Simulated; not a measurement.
## linear Cd chain: period, moment and channels by functional

Wanted: the relaxed geometry and the open channels of the linear Cd chain, by several methods.

Calculated with an electronic-structure code; DFT PBE, plane waves, PAW; relaxation of a chain's period, in the first sound run; inputs show where later runs differ.

### 1. The structure

The cell holds 1 atom: 1 Cd. Its edges and angles: a = 7.500 Å, b = 7.500 Å, c = 2.678 Å, α = 90.0°, β = 90.0°, γ = 90.0°. Vacuum lies along a and b. The structure's axis is c.

### 2. Relaxing the period, level PBE, cutoff 420 eV

Band widths follow the bond lengths, so the chain is relaxed first. The atoms and the third cell vector are free; the box across stays fixed as vacuum. Moments are seeded so that a magnetic state can form if it lies lower. A Fermi-Dirac smearing is set since the result may be a metal. The pressure printed is a third of the stress's trace over the whole box, vacuum included; only the stress along the axis is relaxed.

File input.yaml:

```yaml
crystal:
  lattice:
    - [7.5, 0.0, 0.0]
    - [0.0, 7.5, 0.0]
    - [0.0, 0.0, 2.6784]
  atoms:
    - { symbol: Cd, position: [0.5, 0.5, 0.0], spin: 0.5 }
magnetization:
  spin_polarized: true
kpoints:
  mp_grid: { grid: [1, 1, 30] }
scf:
  occupations: { method: fermi_dirac, width: 0.05 }
hamiltonian:
  xc: pbe
relax:
  cell: { fix: [a, b, alpha, beta, gamma] }
  max_steps: 60
```

Run with:

```
$ dft run input.yaml --threads 4 --pin off --max-ram 8192MiB --backend cpu --events-out ev --progress --plain --runs-dir out
```

Numbers of over 12 decimals in the logs are rounded to 6 here.

What it wrote:

```text
Engine: dft, aarch64-unknown-linux-gnu
Pseudopotentials: kind: paw
Pseudopotential: Cd, paw, valence charge 20, recommended cutoff 420 eV (normal), Cd.paw
Functional definition: PBE
  parameter kappa = 0.804
  parameter beta = 0.066725
  exchange = pbe_x(kappa = kappa, mu = beta*pi^2/3)
  correlation = pbe_c(beta = beta)
Crystal: 1 atoms, lattice volume = 150.660 Å³
Basis set: ecut = 420 eV, 3009 PW (Γ), exchange–correlation on 108×108×36 points (8 copies of the dense FFT grid, shifted against one another)
Bands: 15, of which v1, the nominal top of the filled ones, is band 10 counted from 1 (9 counted from 0)
Symmetry: 16 space group operations
Space group: P4/mmm (ITA 123), of the structure as read, at distance tolerance 5.3e-5 Å
Magnetic group: BNS 123.339 (UNI 999), of the structure as read, at distance tolerance 5.3e-5 Å
k-points: 16 of 30
Non-local potential: Cd, projectors of the file, l = 0: 3, l = 1: 2, l = 2: 2, l = 3: 1
PAW form: soft (Blöchl's): semilocal exchange-correlation on the pseudo side does not see the compensation charge
PAW one-centre angular grid: Cd, 590 points (default); XC on 64 Gauss nodes
Initial density: superposition of atomic densities (neutral atoms: chi_scale 0, normalization atom)
Starting moments: Σ|m| = 0.5 μB on 1 of 1 site
Initial wavefunctions: pseudopotential atomic-orbital guess
Functional: x = pbe(κ = 0.804, μ = 0.219515), c = pbe(β = 0.066725)
iter 1 solved again at ethr=7.98e-4 eV; its pass at ethr=3.10e-3 eV (dr2=1.60e-1 eV) is discarded
SCF iter   1: F=—  HF=-8253.702353 eV  |F-HF|=—  |Δ(HF+E_count)|=         —  Δρ=1.49e-2 (↑1.49e-2 ↓1.11e-2)  dr2=1.66e-1  dr2_m=2.10e-1  M=0.028 μB ∫|m|=0.032 μB  β_m=0.30  ethr=7.98e-4  ⟨swp⟩=1.0  Hψ=3226  notcnv=0
preconditioner: auto → LDOS  [metal: Δε(μ)=0.112 eV  Ē_g=11.846 eV  σ=0.050 eV  W_gap=0.44  n_scr=20 (ndim 8)  ℏωp=10.5 eV  f_vac=0.711  D(μ)=0.66/eV (n_scr^D=4)]
spin=Collinear: LDOS preconditioning applied to the charge; magnetization (m = ρ↑ − ρ↓) channel mixes plain (no charge-response kernel on spin).
SCF iter   2: F=—  HF=-8253.701094 eV  |F-HF|=—  |Δ(HF+E_count)|=   1.26e-3  Δρ=9.73e-3 (↑9.73e-3 ↓8.83e-3)  dr2=7.64e-2  dr2_m=1.07e-1  M=0.026 μB ∫|m|=0.028 μB  β_m=0.30  ethr=7.98e-4  ⟨swp⟩=2.0  Hψ=602  notcnv=0
SCF iter   3: F=—  HF=-8253.699319 eV  |F-HF|=—  |Δ(HF+E_count)|=   1.77e-3  Δρ=6.99e-3 (↑5.76e-3 ↓6.99e-3)  dr2=1.04e-2  dr2_m=5.48e-2  M=0.025 μB ∫|m|=0.025 μB  β_m=0.30  ethr=3.82e-4  ⟨swp⟩=2.4  Hψ=919  notcnv=0  defer=7
SCF iter   4: F=—  HF=-8253.705304 eV  |F-HF|=—  |Δ(HF+E_count)|=   5.99e-3  Δρ=4.66e-3 (↑4.66e-3 ↓4.40e-3)  dr2=1.96e-3  dr2_m=2.80e-2  M=0.020 μB ∫|m|=0.021 μB  β_m=0.30  ethr=5.18e-5  ⟨swp⟩=2.5  Hψ=908  notcnv=0  defer=13
SCF iter   5: F=—  HF=-8253.708940 eV  |F-HF|=—  |Δ(HF+E_count)|=   3.64e-3  Δρ=3.27e-3 (↑3.20e-3 ↓3.27e-3)  dr2=5.83e-4  dr2_m=1.44e-2  M=0.016 μB ∫|m|=0.017 μB  β_m=0.30  ethr=9.80e-6  ⟨swp⟩=2.0  Hψ=726  notcnv=0  defer=13
SCF iter   6: F=—  HF=-8253.710380 eV  |F-HF|=—  |Δ(HF+E_count)|=   1.44e-3  Δρ=2.31e-3 (↑2.31e-3 ↓2.31e-3)  dr2=6.10e-5  dr2_m=7.36e-3  M=0.014 μB ∫|m|=0.014 μB  β_m=0.30  ethr=2.91e-6  ⟨swp⟩=2.3  Hψ=791  notcnv=0  defer=13
SCF iter   7: F=—  HF=-8253.711090 eV  |F-HF|=—  |Δ(HF+E_count)|=   7.10e-4  Δρ=1.65e-3 (↑1.65e-3 ↓1.65e-3)  dr2=3.60e-6  dr2_m=3.77e-3  M=0.011 μB ∫|m|=0.011 μB  β_m=0.30  ethr=3.05e-7  ⟨swp⟩=2.0  Hψ=788  notcnv=0  defer=13
Mixer restart at iter 7: flushing history
spin-set hold released at iteration 7 (site moments contracting): the magnetisation degrees of freedom join the quasi-Newton model from the next iteration; the mixer history was flushed
SCF iter   8: F=—  HF=-8253.711442 eV  |F-HF|=—  |Δ(HF+E_count)|=   3.51e-4  Δρ=1.18e-3 (↑1.18e-3 ↓1.18e-3)  dr2=2.18e-6  dr2_m=1.93e-3  M=0.010 μB ∫|m|=0.010 μB  β_m=0.65  ethr=1.80e-8  ⟨swp⟩=2.3  Hψ=760  notcnv=0  defer=13
SCF iter   9: F=—  HF=-8253.711819 eV  |F-HF|=—  |Δ(HF+E_count)|=   3.78e-4  Δρ=1.84e-5 (↑1.84e-5 ↓1.81e-5)  dr2=6.82e-8  dr2_m=4.45e-7  M=0.004 μB ∫|m|=0.004 μB  β_m=0.82  ethr=1.09e-8  ⟨swp⟩=3.4  Hψ=1008  notcnv=0  defer=13
SCF iter  10: F=—  HF=-8253.711801 eV  |F-HF|=—  |Δ(HF+E_count)|=   1.88e-5  Δρ=1.15e-5 (↑1.15e-5 ↓1.08e-5)  dr2=2.07e-8  dr2_m=1.68e-7  M=0.002 μB ∫|m|=0.002 μB  β_m=0.91  ethr=3.41e-10  ⟨swp⟩=4.3  Hψ=1420  notcnv=0
SCF iter  11: F=—  HF=-8253.711802 eV  |F-HF|=—  |Δ(HF+E_count)|=   1.47e-6  Δρ=9.05e-6 (↑6.88e-6 ↓9.05e-6)  dr2=1.24e-7  dr2_m=5.00e-8  M=0.001 μB ∫|m|=0.001 μB  β_m=0.80  ethr=1.03e-10  ⟨swp⟩=4.0  Hψ=1418  notcnv=0
SCF iter  12: F=—  HF=-8253.711803 eV  |F-HF|=—  |Δ(HF+E_count)|=   4.07e-7  Δρ=3.30e-6 (↑3.30e-6 ↓2.75e-6)  dr2=2.76e-9  dr2_m=1.19e-8  M=0.001 μB ∫|m|=0.001 μB  β_m=0.87  ethr=1.03e-10  ⟨swp⟩=1.8  Hψ=1535  notcnv=0
SCF iter  13: F=—  HF=-8253.711803 eV  |F-HF|=—  |Δ(HF+E_count)|=   1.23e-7  Δρ=7.99e-7 (↑7.99e-7 ↓6.45e-7)  dr2=1.87e-10  dr2_m=6.68e-10  M=0.000 μB ∫|m|=0.000 μB  β_m=0.90  ethr=1.38e-11  ⟨swp⟩=4.0  Hψ=1210  notcnv=0
SCF iter  14: F=-8253.711803 eV  HF=-8253.711803 eV  |F-HF|=6.91e-11  |Δ(HF+E_count)|=   7.34e-9  Δρ=1.08e-7 (↑1.08e-7 ↓9.11e-8)  dr2=1.16e-11  dr2_m=1.19e-11  M=0.000 μB ∫|m|=0.000 μB  ethr=1.00e-12  ⟨swp⟩=3.0  Hψ=1123  notcnv=0
WARN: the starting moments were not kept: the SCF closed with an absolute magnetisation of 2.1e-5 μB, where they sum to 0.5 μB in size (1 site). That is at most 0.1 of that sum. Measured as dr2_m measures the in/out step, that magnetisation stands 2.0e-11 eV from none, at or under the dr2_threshold of 1.0e-7 eV: it is no larger than a step whose dr2_m would equal this threshold. The system may hold no moment; this SC [...]
SCF 1 converged in 14 iterations: F = -8253.711803 eV  dr2 = 1.16e-11
  greatest PAW one-centre occupation: 1.000 electrons in one spin orbital (limit 2), on the Cd atom at site 0 (counted from 0), in its partial waves of l = 0
relax step   1: F+E_penalty+E_count = -8253.71180265 eV  Δ(F+E_penalty+E_count) = +0.000e0 eV  max|allowed force component| = 0.000e0 eV/Å  Δτ_max = 0.0000 Å  P = +0.725 GPa  Ω = 150.660 Å³  fix = [a, b, alpha, beta, gamma]  reactions: a -0.113, b -0.113 GPa  (14 SCF iters, dr2 threshold 1.00e-7 eV, accepted)
Crystal: 1 atoms, lattice volume = 156.965 Å³
Basis set: ecut = 420 eV, 3129 PW (Γ), exchange–correlation on 108×108×36 points (8 copies of the dense FFT grid, shifted against one another)
Initial density: handed on by an earlier stage of this run
Starting moments: Σ|m| = 0.5 μB on 1 of 1 site; this step starts from the density that it was given
Initial wavefunctions: those handed on with the density
[...]
relax step   5: F+E_penalty+E_count = -8253.82057499 eV  Δ(F+E_penalty+E_count) = -1.236e-2 eV  max|allowed force component| = 0.000e0 eV/Å  Δτ_max = 0.0000 Å  P = -0.077 GPa  Ω = 173.786 Å³  energy of the carried Pulay correction = -1.282e-3 eV  fix = [a, b, alpha, beta, gamma]  reactions: a -0.162, b -0.162 GPa  (7 SCF iters, dr2 threshold 1.00e-7 eV, accepted)
relax step   6: F+E_penalty+E_count = -8253.82059414 eV  Δ(F+E_penalty+E_count) = -1.914e-5 eV  max|allowed force component| = 0.000e0 eV/Å  Δτ_max = 0.0000 Å  P = -0.138 GPa  Ω = 176.373 Å³  energy of the carried Pulay correction = -1.411e-3 eV  fix = [a, b, alpha, beta, gamma]  reactions: a -0.169, b -0.169 GPa  (7 SCF iters, dr2 threshold 2.16e-8 eV, accepted)
relax step   7: F+E_penalty+E_count = -8253.82092017 eV  Δ(F+E_penalty+E_count) = -3.260e-4 eV  max|allowed force component| = 0.000e0 eV/Å  Δτ_max = 0.0000 Å  P = -0.112 GPa  Ω = 175.291 Å³  energy of the carried Pulay correction = -1.357e-3 eV  fix = [a, b, alpha, beta, gamma]  reactions: a -0.166, b -0.166 GPa  (6 SCF iters, dr2 threshold 1.48e-8 eV, accepted)
relax step   8: F+E_penalty+E_count = -8253.82720282 eV  Δ(F+E_penalty+E_count) = -6.283e-3 eV  max|allowed force component| = 0.000e0 eV/Å  Δτ_max = 0.0000 Å  P = -0.040 GPa  Ω = 175.291 Å³  fix = [a, b, alpha, beta, gamma]  reactions: a -0.153, b -0.153 GPa  stress off target by 1.87e-1 GPa on what of the cell is left free  SCF on the basis re-selected at this cell (its energy is not comparable with the rows above)  (7 SCF iters)
relax step   9: F+E_penalty+E_count = -8253.82962527 eV  Δ(F+E_penalty+E_count) = -2.422e-3 eV  max|allowed force component| = 0.000e0 eV/Å  Δτ_max = 0.0000 Å  P = -0.065 GPa  Ω = 178.077 Å³  energy of the carried Pulay correction = -1.304e-4 eV  fix = [a, b, alpha, beta, gamma]  reactions: a -0.153, b -0.153 GPa  (7 SCF iters, dr2 threshold 8.76e-8 eV, accepted)
relax step  10: F+E_penalty+E_count = -8253.83106098 eV  Δ(F+E_penalty+E_count) = -1.436e-3 eV  max|allowed force component| = 0.000e0 eV/Å  Δτ_max = 0.0000 Å  P = -0.092 GPa  Ω = 182.000 Å³  energy of the carried Pulay correction = -3.083e-4 eV  fix = [a, b, alpha, beta, gamma]  reactions: a -0.152, b -0.152 GPa  (7 SCF iters, dr2 threshold 3.00e-8 eV, accepted)
relax step  11: F+E_penalty+E_count = -8253.83113019 eV  Δ(F+E_penalty+E_count) = -6.921e-5 eV  max|allowed force component| = 0.000e0 eV/Å  Δτ_max = 0.0000 Å  P = -0.099 GPa  Ω = 183.273 Å³  energy of the carried Pulay correction = -3.647e-4 eV  fix = [a, b, alpha, beta, gamma]  reactions: a -0.152, b -0.152 GPa  (7 SCF iters, accepted)
iter 1 solved again at ethr=9.67e-8 eV; its pass at ethr=3.10e-3 eV (dr2=1.93e-5 eV) is discarded
SCF iter   1: F=—  HF=-8253.831447 eV  |F-HF|=—  |Δ(HF+E_count)|=         —  Δρ=2.20e-5 (↑2.20e-5 ↓2.20e-5)  dr2=6.31e-7  dr2_m=5.22e-14  M=-0.000 μB ∫|m|=0.000 μB  β_m=0.30  ethr=9.67e-8  ⟨swp⟩=3.0  Hψ=3826  notcnv=0
preconditioner: auto → Resta (q_TF=auto, 1.886 Å⁻¹)  ε∞=1.7  [insulator: Δε(μ)=0.993 eV  Ē_g=11.160 eV  σ=0.050 eV  W_gap=1.00  n_scr=20 (ndim 8)  ℏωp=9.5 eV  f_vac=0.720  D(μ)=0.00/eV (n_scr^D=0)  ε∞_Penn≈1.7  vacuum switching on, ρ_ref=9.0e-3 e/Å³]
spin=Collinear: Resta preconditioning applied to the charge; magnetization (m = ρ↑ − ρ↓) channel mixes plain (no charge-response kernel on spin).
SCF iter   2: F=—  HF=-8253.831436 eV  |F-HF|=—  |Δ(HF+E_count)|=   1.06e-5  Δρ=1.45e-5 (↑1.45e-5 ↓1.45e-5)  dr2=2.56e-7  dr2_m=6.16e-14  M=-0.000 μB ∫|m|=0.000 μB  β_m=0.52  ethr=3.16e-9  ⟨swp⟩=2.4  Hψ=710  notcnv=0
SCF iter   3: F=—  HF=-8253.831439 eV  |F-HF|=—  |Δ(HF+E_count)|=   2.48e-6  Δρ=3.18e-6 (↑3.17e-6 ↓3.18e-6)  dr2=1.13e-8  dr2_m=5.64e-14  M=-0.000 μB ∫|m|=0.000 μB  β_m=0.55  ethr=1.28e-9  ⟨swp⟩=2.5  Hψ=736  notcnv=0
SCF iter   4: F=—  HF=-8253.831439 eV  |F-HF|=—  |Δ(HF+E_count)|=   3.60e-7  Δρ=4.04e-7 (↑4.04e-7 ↓4.04e-7)  dr2=3.44e-10  dr2_m=9.60e-15  M=-0.000 μB ∫|m|=0.000 μB  β_m=0.78  ethr=5.65e-11  ⟨swp⟩=2.8  Hψ=852  notcnv=0
SCF iter   5: F=-8253.831439 eV  HF=-8253.831439 eV  |F-HF|=7.28e-11  |Δ(HF+E_count)|=   2.96e-7  Δρ=2.00e-8 (↑2.00e-8 ↓1.92e-8)  dr2=2.91e-12  dr2_m=4.68e-16  M=-0.000 μB ∫|m|=0.000 μB  ethr=1.00e-12  ⟨swp⟩=3.7  Hψ=1971  notcnv=0
the starting moments were not kept: the SCF closed with an absolute magnetisation of 5.4e-9 μB, where they sum to 0.5 μB in size (1 site). That is at most 0.1 of that sum. Measured as dr2_m measures the in/out step, that magnetisation stands 5.3e-18 eV from none, at or under the dr2_threshold of 1.0e-11 eV: it is no larger than a step whose dr2_m would equal this threshold.
SCF 12 converged in 5 iterations: F = -8253.831439 eV  dr2 = 2.91e-12
relax step  12: F+E_penalty+E_count = -8253.83143947 eV  Δ(F+E_penalty+E_count) = -3.093e-4 eV  max|allowed force component| = 0.000e0 eV/Å  Δτ_max = 0.0000 Å  P = -0.101 GPa  Ω = 183.273 Å³  fix = [a, b, alpha, beta, gamma]  reactions: a -0.152, b -0.152 GPa  stress off target by 2.82e-3 GPa on what of the cell is left free  SCF on the basis re-selected at this cell (its energy is not comparable with the rows above)  (5 SCF iters)
basis re-selected at this cell: Δ(F+E_penalty+E_count) = -3.093e-4 eV, ΔP = -0.001 GPa vs the last step (what re-selecting the basis moved, of the pressure what is left beyond the Pulay correction that the steps carried, after the strain that the cell walked since its last selection, with what the two solves' SCF thresholds leave and, on support functions, any second-order correction that the steps lacked; it is no measure of the basis error at this ecutwfc). This SCF's stress stands 2.82e-3 GPa from its target on what of the cell is left free (relax.cell.stress_tol is 5.00e-2 GPa) and its largest allowed force component is 0.00e0 eV/Å (relax.f_tol is 1.00e-2 eV/Å): [rest of the remark cut]
SCF converged after 5 iterations
Magnetization: -0.0000 μB (10.0000 up, 10.0000 down)
Absolute magnetization: 0.0000 μB (∫|ρ↑−ρ↓|, with the PAW one-centre terms)
Spin contamination: 0.0000 ħ² per cell (⟨S²⟩ above its minimum at these occupations)
Per-site moments (μB) at R_I (Å): [(7.582043922172022e-10, 1.343999)]
Free energy (F): -8253.831439 eV
Harris-Foulkes:  -8253.831439 eV  (|F-HF|=7.28e-11)
Internal energy: -8253.831436 eV  (E = F + TS)
E sigma→0 (E₀):  -8253.831438 eV
Entropy (-TS):   -0.000004 eV (-0.004 meV/atom)
Fermi energy:    -0.993980 eV
--- Per-component energies (eV) ---
  E_band       = -700.195718
  E_kinetic    = 505.116093
  E_local      = -6491.842938  (includes V_loc(G=0)·N_el)
  E_nonlocal   = 31.758543
  E_hartree    = 3007.479310
  E_xc         = -175.516512
  E_vxc        = -219.748124  (∫ρ·V_xc dr)
  E_paw        = -4082.991422  (= ΣΔE_a)
  E_vpaw       = -540.437791  (= ΣTr[D̂ρ^β])
  E_aug_tail   = 0.000014  (compensation charges beyond the density's cutoff)
  E_ewald      = -1047.834524
  E_smearing   = -0.000004  (= −TS)
  E_closure    = -0.000000  (closes the sum)
  Σ components = -8253.831439   (vs F -8253.831439, Δ=0.00e0)
--- Forces (eV/Å), atoms counted from 1 ---
  atom   1  Cd     0.00000000     0.00000000     0.00000000
  max |Σ_I F_I| component: 2.27e-28 eV/Å
--- Stress (GPa, compression-positive) ---
       -0.152394       0.000000       0.000000
        0.000000      -0.152394       0.000000
        0.000000       0.000000       0.002823
  P = ⅓ Tr σ = -0.1007 GPa (-1.007 kbar)
--- Relaxed structure (10 steps of the walk, 10 accepted, 2 SCFs on fresh bases) ---
  F+E_penalty+E_count = -8253.83143947 eV   max|allowed force component| = 0.000e0 eV/Å   (the final SCF, on the basis selected at the relaxed cell)
  cell:  # Å, volume = 183.2726 Å³
    - [7.5, 0.0, 0.0]
    - [0.0, 7.5, 0.0]
    - [0.0, 0.0, 3.258179]
  atoms:
    - { symbol: Cd, position: [0.5, 0.5, 0.0] }
```

It took 14 s on 4 threads of Arm Neoverse V2, shared host; peak memory 0.42 GiB.

Relaxation path:

```
step  energy less that of the first step (eV)  largest force component (eV/Å)  pressure (GPa)  volume (Å³)
   1                                   0.0000                          0.0000            0.72       150.66
   2                                  -0.0657                          0.0000            0.26       156.96
   3                                  -0.0871                          0.0000            0.03       161.98
   4                                  -0.0964                          0.0000            0.02       166.44
   5                                  -0.1088                          0.0000           -0.08       173.79
   6                                  -0.1088                          0.0000           -0.14       176.37
   7                                  -0.1091                          0.0000           -0.11       175.29
  8*                                  -0.1154                          0.0000           -0.04       175.29
   9                                  -0.1178                          0.0000           -0.07       178.08
  10                                  -0.1193                          0.0000           -0.09       182.00
  11                                  -0.1193                          0.0000           -0.10       183.27
 12*                                  -0.1196                          0.0000           -0.10       183.27
```

Relaxation steps marked * repeat the geometry before them on a plane-wave basis chosen anew for their cell, so energy and pressure can jump there.

```
cell as run  before  after   change
      c (Å)   2.678  3.258  +21.6 %
```

Final coordinates:

```
Cd
1.0
     7.50000    0.00000    0.00000
     0.00000    7.50000    0.00000
     0.00000    0.00000    3.25818
Cd
1
Direct
  0.50000 0.50000 0.00000
```

This step gave:

```yaml
cell_length_along_the_wire: 3.258 Å
```

The cell's length comes to 3.258 Å with no moment. That is +22 % against the start, more than a small adjustment.

The cell grew by 21.6 % in its periodic edges.

[end of part 1 of 4]

[Logs are printed without paths, hosts, clocks, repeated set-up lines and the standing remarks that a program may print on its own settings, such as how far it seeks lower states.]

[Hosts, paths, dates, database ids (printed as entryN), source tags and the programs' standing remarks are cut or masked in the printed files.]
